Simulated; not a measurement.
## Mg3PbO (model cell, started as antiperovskite): heat capacity C_V against temperature, fitted and tested on a withheld row

System: Mg3PbO (model cell, started as antiperovskite), 1 Pb, 1 O and 3 Mg in the cell, space group Pm-3m. Cell as run: a = 4.326, b = 4.326, c = 4.326 Å, angles 90.0, 90.0, 90.0°, 5 atoms. From the study “Lattice dynamics of Mg3PbO (model cell, started as antiperovskite)”.

Method: DFT LDA, scalar-relativistic, plane waves, PAW; PAW set soft_1. Settings shared by all rows: cutoff 420 eV, 8×8×8 k-mesh, 4×4×4 q-mesh, Methfessel-Paxton occupations, smearing width 0.2 eV, PAW set soft 1. The program's warnings: eigensolver not converged. Spin-orbit coupling is left out, which can matter for the heavy elements here. A phonon run warned that its eigensolver left some bands unconverged in a pass. The starting cell was built on a prototype and not taken from a measurement, so the phase need not exist. These are harmonic frequencies at zero temperature: anharmonic shifts, linewidths and thermal expansion are left out.

Harmonic thermodynamic functions per atom, from the density of states. Interpolated from a 4×4×4 q mesh.

Results; the value marked ? is withheld:

| temperature (K) | heat capacity C_V (J/mol-atom/K) |
| --- | --- |
| 0 | 0.00 |
| 50 | 5.49 |
| 100 | 13.23 |
| 200 | 20.50 |
| 300 | 22.77 |
| 400 | 23.67 |
| 500 | 24.12 |
| 600 | ? |
| 700 | 24.51 |
| 800 | 24.61 |
| 900 | 24.68 |
| 1000 | 24.73 |

**Question.** What heat capacity C_V should the row at temperature = 600 K hold? Fit a suitable law to the other rows.

**Law.** At high temperature the harmonic heat capacity approaches 3R as C_V = 3R (1 − Θ²/20T² + b/T⁴), a parabola in 1/T², with Θ the second-moment Debye temperature. Only rows above 0.85 × 3R are used. In symbols, C_V = c0 + c1 w + c2 w², w = 10⁴/T², with heat capacity C_V in J/mol-atom/K.

**Fit.** Least squares on 7 rows gives c0 = 24.9392, c1 = -21.2073 and c2 = 15.1334.

| temperature (K) | w | computed | fit | computed − fit |
| --- | --- | --- | --- | --- |
| 300 | 0.11111 | 22.77 | 22.770 | 0.000 |
| 400 | 0.0625 | 23.67 | 23.673 | -0.003 |
| 500 | 0.04 | 24.12 | 24.115 | 0.005 |
| 700 | 0.020408 | 24.51 | 24.513 | -0.003 |
| 800 | 0.015625 | 24.61 | 24.612 | -0.002 |
| 900 | 0.012346 | 24.68 | 24.680 | 0.000 |
| 1000 | 0.01 | 24.73 | 24.729 | 0.001 |

The intercept, 24.94, stands against 3R = 24.94 J/(mol K). From the linear term, Θ = √(−20 × 10⁴ c1 / c0) = 412 K.

**Prediction.** At temperature = 600 K, w = 0.027778, so the law predicts 24.362 J/mol-atom/K. The computed value is 24.36 J/mol-atom/K, within one unit of its last digit of the prediction. The row lies between fitted rows, so this is an interpolation. The miss is of the size of the rounding of the printed values.

Cost of the run (DFPT phonons, LDA, Mg3PbO, 5 atoms, k-mesh 8×8×8, cutoff 420 eV, q-mesh 4×4×4): 6.7 min of wall time on 8 threads of Arm Neoverse V2, shared host.

[Hosts, paths, dates, database ids (printed as entryN), source tags and the programs' standing remarks are cut or masked in the printed files.]
